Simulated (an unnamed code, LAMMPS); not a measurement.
# Glassy 57SiO2-27Al2O3-16BaO (mol %) (149 atoms): cost and accuracy of settings, part 3 of 3

One fixed geometry of glassy 57SiO2-27Al2O3-16BaO (mol %) (149 atoms) is solved on a ladder of settings. A setting counts as converged where the r.m.s. difference of forces stays under 1 % of the r.m.s. force.

unnamed code; Kohn-Sham DFT, PBE, PAW (set soft_2), plane waves.

The cell: 25 Si, 24 Al, 7 Ba and 93 O. The quench rate of 25 K/ps is many orders above laboratory rates. The network of bonds at the start is that of the classical potential that made the cell. The Brillouin zone is sampled at Γ only, in a cell whose shortest periodic width is 13 Å. The levels lack spin–orbit coupling.

So far, density (g/cm³): step 11 (the reference in detail) 3.04.

**12. Structure statistics**

These statistics describe the geometry on which the runs were made.

Density 3.04 g/cm³, 13.94 Å³ an atom.

g(r), total and by pair (bins of 0.2 Å):

| r (Å) | total | O-O | O-Si | O-Al | O-Ba | Si-Si | Si-Al |
| --- | --- | --- | --- | --- | --- | --- | --- |
| 1.50 | 1.31 | 0.00 | 6.10 | 0.15 | 0.00 | 0.00 | 0.00 |
| 1.70 | 3.13 | 0.00 | 7.54 | 7.78 | 0.00 | 0.00 | 0.00 |
| 1.90 | 0.61 | 0.00 | 0.00 | 3.03 | 0.00 | 0.00 | 0.00 |
| 2.10 | 0.04 | 0.00 | 0.00 | 0.18 | 0.00 | 0.00 | 0.00 |
| 2.30 | 0.01 | 0.03 | 0.00 | 0.00 | 0.00 | 0.00 | 0.00 |
| 2.50 | 0.74 | 1.83 | 0.00 | 0.06 | 0.00 | 0.00 | 0.00 |
| 2.70 | 1.44 | 3.27 | 0.00 | 0.20 | 1.91 | 0.00 | 0.00 |
| 2.90 | 1.17 | 2.03 | 0.12 | 0.35 | 2.83 | 0.00 | 0.97 |
| 3.10 | 1.01 | 0.98 | 0.22 | 0.50 | 1.45 | 4.39 | 3.96 |
| 3.30 | 0.98 | 0.75 | 0.45 | 0.98 | 1.29 | 1.23 | 3.08 |
| 3.50 | 0.86 | 0.69 | 1.16 | 1.02 | 0.63 | 0.00 | 0.68 |
| 3.70 | 1.02 | 0.63 | 1.71 | 1.08 | 1.21 | 0.19 | 0.60 |
| 3.90 | 1.11 | 0.60 | 1.55 | 1.71 | 0.58 | 0.53 | 0.99 |
| 4.10 | 1.15 | 0.69 | 1.79 | 1.48 | 0.84 | 1.11 | 1.22 |
| 4.30 | 1.14 | 0.62 | 1.77 | 1.69 | 0.61 | 1.43 | 0.52 |
| 4.50 | 0.99 | 0.89 | 0.93 | 1.41 | 1.00 | 0.53 | 1.02 |
| 4.70 | 0.94 | 1.10 | 0.74 | 0.72 | 1.44 | 1.19 | 0.87 |
| 4.90 | 0.91 | 1.33 | 0.55 | 0.45 | 1.33 | 0.78 | 0.97 |
| 5.10 | 1.09 | 1.50 | 0.68 | 0.64 | 1.27 | 1.73 | 1.27 |
| 5.30 | 1.04 | 1.43 | 0.59 | 0.82 | 1.31 | 0.84 | 0.73 |
| 5.50 | 0.94 | 1.01 | 0.91 | 0.75 | 0.97 | 1.04 | 1.27 |
| 5.70 | 0.94 | 0.91 | 0.96 | 0.85 | 1.01 | 1.39 | 1.45 |
| 5.90 | 1.01 | 0.86 | 1.08 | 1.15 | 0.88 | 1.14 | 0.79 |
| 6.10 | 0.92 | 0.76 | 1.07 | 1.08 | 0.75 | 0.78 | 0.78 |
| 6.30 | 0.93 | 0.80 | 1.15 | 1.19 | 0.74 | 0.67 | 0.63 |

Bonds by pair of elements; cutoffs follow the first minimum of g(r), held within bounds set by covalent radii, and pairs that aren't listed don't count as bonded:

| pair A-B | cutoff (Å) | bonds | mean length (Å) | spread (Å) | shortest (Å) | B about A | A about B |
| --- | --- | --- | --- | --- | --- | --- | --- |
| O-Si | 2.12 | 100 | 1.62 | 0.056 | 1.50 | 1.07 | 4 |
| O-Al | 2.33 | 94 | 1.77 | 0.08 | 1.57 | 1.01 | 3.92 |
| O-Ba | 3.52 | 56 | 3.03 | 0.23 | 2.62 | 0.602 | 8 |

How many atoms have how many bonded neighbours:

| element | mean | 2 | 3 | 4 | 6 | 7 | 8 | 11 |
| --- | --- | --- | --- | --- | --- | --- | --- | --- |
| Al | 3.92 | 0 | 2 | 22 | 0 | 0 | 0 | 0 |
| Ba | 8 | 0 | 0 | 0 | 1 | 1 | 4 | 1 |
| O | 2.69 | 36 | 50 | 7 | 0 | 0 | 0 | 0 |
| Si | 4 | 0 | 0 | 25 | 0 | 0 | 0 | 0 |

Bond angles (no mean is given where the spread exceeds 20°):

| angle | count | mean (°) | spread (°) |
| --- | --- | --- | --- |
| O-Si-O | 150 | 109 | 6.4 |
| O-Al-O | 138 | 110 | 10.7 |
| Al-O-Si | 61 | 142 | 16.5 |
| Ba-O-Si | 55 | 104 | 17.7 |

Oxygen atoms by the number of network formers (Si, P, Ge, B, Al, As, Ga) bound to them:

| network formers bound to O | O atoms | per cent |
| --- | --- | --- |
| 0 | 0 | 0 |
| 1 | 3 | 3.2 |
| 2 | 79 | 84.9 |
| 3 | 11 | 11.8 |

Network units: each former by its oxygen neighbours and how many of them bridge to another former:

| former | O neighbours | bridging O | atoms |
| --- | --- | --- | --- |
| Si | 4 | 3 | 3 |
| Si | 4 | 4 | 22 |
| Al | 3 | 3 | 2 |
| Al | 4 | 4 | 22 |

Bond length by coordination (bonds to H left out):

| element | coordination | atoms | mean bond length (Å) |
| --- | --- | --- | --- |
| Al | 3 | 2 | 1.68 |
| Al | 4 | 22 | 1.78 |
| Ba | 6 | 1 | 2.97 |
| Ba | 7 | 1 | 3.05 |
| Ba | 8 | 4 | 3.03 |
| Ba | 11 | 1 | 3.05 |
| O | 2 | 36 | 1.66 |
| O | 3 | 50 | 2.09 |
| O | 4 | 7 | 2.36 |

Rings of the network by King's shortest-path rule, up to 12 atoms, one path for each pair of neighbours; H, halogens, alkali and alkaline-earth atoms are left out, and the last column divides by all other atoms, bonded or not:

| ring size (atoms) | rings | per network atom |
| --- | --- | --- |
| 4 | 1 | 0.007 |
| 6 | 1 | 0.007 |
| 8 | 18 | 0.127 |
| 10 | 29 | 0.204 |
| 12 | 30 | 0.211 |

For some of the pairs, g(r) has its first main peak near 2.7 Å (O-O), 1.6 Å (O-Si), 1.8 Å (O-Al), 3.0 Å (O-Ba), 3.1 Å (Si-Si) and 3.2 Å (Si-Al). Counting bonds as in the table, 92 % of Al atoms have 4, 57 % of Ba atoms have 8, 54 % of O atoms have 3 and all Si atoms have 4 bonded neighbours. The O-Si-O angle averages 109° with a spread of 6°. 85 % of the oxygens bridge two formers (Si and Al) and 3 % are non-bridging; 12 % join three. The commonest Si unit has 4 oxygens, 4 of them shared with other formers (22 of 25 atoms). Rings of 12 atoms are the most common (38 % of those counted); sizes run from 4 to 12, where the search stops.

Local excerpt of 10 atoms (numbers count through the whole input) about Al29, which has 3 bonded neighbours where the commonest count for Al is 4; x, y, z are measured from there.

| atom | x | y | z | distance (Å) | bonds | Löwdin charge (e) | Fx | Fy | Fz (eV/Å) |
| --- | --- | --- | --- | --- | --- | --- | --- | --- | --- |
| Al29 | 0.00 | 0.00 | 0.00 | 0.00 | 3 | 1.39 | 2.27 | -0.19 | -0.44 |
| O124 | -1.03 | -1.12 | 0.63 | 1.64 | 2 | -0.84 | -0.39 | 0.21 | 0.08 |
| O61 | -0.87 | 1.40 | -0.41 | 1.70 | 2 | -0.84 | 2.88 | -3.01 | 1.69 |
| O127 | 1.77 | 0.04 | 0.11 | 1.77 | 3 | -0.91 | -0.92 | 0.62 | 0.20 |
| O147 | 0.74 | -1.16 | -2.33 | 2.70 | 2 | -0.78 | -0.14 | 0.71 | 0.22 |
| O144 | -0.56 | 0.85 | 2.83 | 3.01 | 3 | -0.77 | 1.01 | 0.02 | -0.51 |
| O130 | 1.34 | -2.76 | -0.42 | 3.10 | 2 | -0.81 | 0.01 | 0.15 | -0.06 |
| Si5 | -1.53 | -2.32 | 1.50 | 3.16 | 4 | 1.75 | -1.14 | -2.81 | -0.17 |
| Si12 | -1.63 | 2.63 | -0.85 | 3.21 | 4 | 1.75 | -2.81 | 4.54 | -1.34 |
| O94 | 1.69 | -0.68 | 2.72 | 3.28 | 3 | -0.82 | 0.19 | -0.43 | -0.30 |

The column of bonds counts only the pairs O-Si within 2.12 Å, O-Al within 2.33 Å, O-Ba within 3.52 Å; other neighbours, such as metal atoms beside each other in a compound, aren't counted, and periodic images can show an atom twice.

**13. Results**

| Property | Result |
| --- | --- |
| free energy per atom | -828.1307 eV/atom |
| pressure | 3.881 GPa |
| r.m.s. force component | 1.205 eV/Å |
| gap (highest filled to lowest empty level) | 3.024 eV |
| wall time of the 5 DFT runs | 6.3 min |

What this shows: Changes of model move the forces as follows: functional PBEsol (4.0 %), functional r2SCAN (500 eV) (10 %) and functional LDA (12 %). No finished run tests a higher cutoff or a denser k-mesh on its own, so convergence there is open. Accuracy = "medium" had no effect here: forces stay within 0.002 meV/Å and the energy within 0.002 meV/atom.

The highest filled and lowest empty levels differ by 3.02 eV (at Γ alone); a semilocal functional tends to put such gaps too low. In a disordered cell it changes from sample to sample, and tail or defect levels can set it. Counting bonds as in the table, 92 % of Al atoms have 4, 57 % of Ba atoms have 8, 54 % of O atoms have 3 and all Si atoms have 4 bonded neighbours. 85 % of the oxygens bridge two formers (Si and Al) and 3 % are non-bridging; 12 % join three.

**Limits.** The force components of 1.2 eV/Å r.m.s. reflect the temperature of the frame as well as the gap between the generating potential and DFT. The pressure of 3.9 GPa is that of one thermal frame, in which the classical model's bond lengths enter as well as the volume, without the kinetic term.

Wall times in the study that this comes from, which may hold more runs than are used here (Ba7Al24Si25O93, 149 atoms), on shared hosts:

| program | run | level | k-mesh | cutoff | hardware | runs | wall time |
| --- | --- | --- | --- | --- | --- | --- | --- |
| unnamed code | SCF and DOS | PBE | 1×1×1 | 420 eV | 4 threads of Arm Neoverse V1 | 2 | 62 to 64 s each |
| unnamed code | SCF and DOS | r2SCAN | 1×1×1 | 500 eV | 4 threads of Arm Neoverse V1 | 1 | 2.2 min |
| unnamed code | SCF and DOS | LDA | 1×1×1 | 420 eV | 4 threads of Arm Neoverse V1 | 1 | 61 s |
| unnamed code | SCF and DOS | PBEsol | 1×1×1 | 420 eV | 4 threads of Arm Neoverse V1 | 1 | 63 s |

[Hosts, paths, dates, database ids (printed as entryN), source tags and the programs' standing remarks are cut or masked in the printed files.]
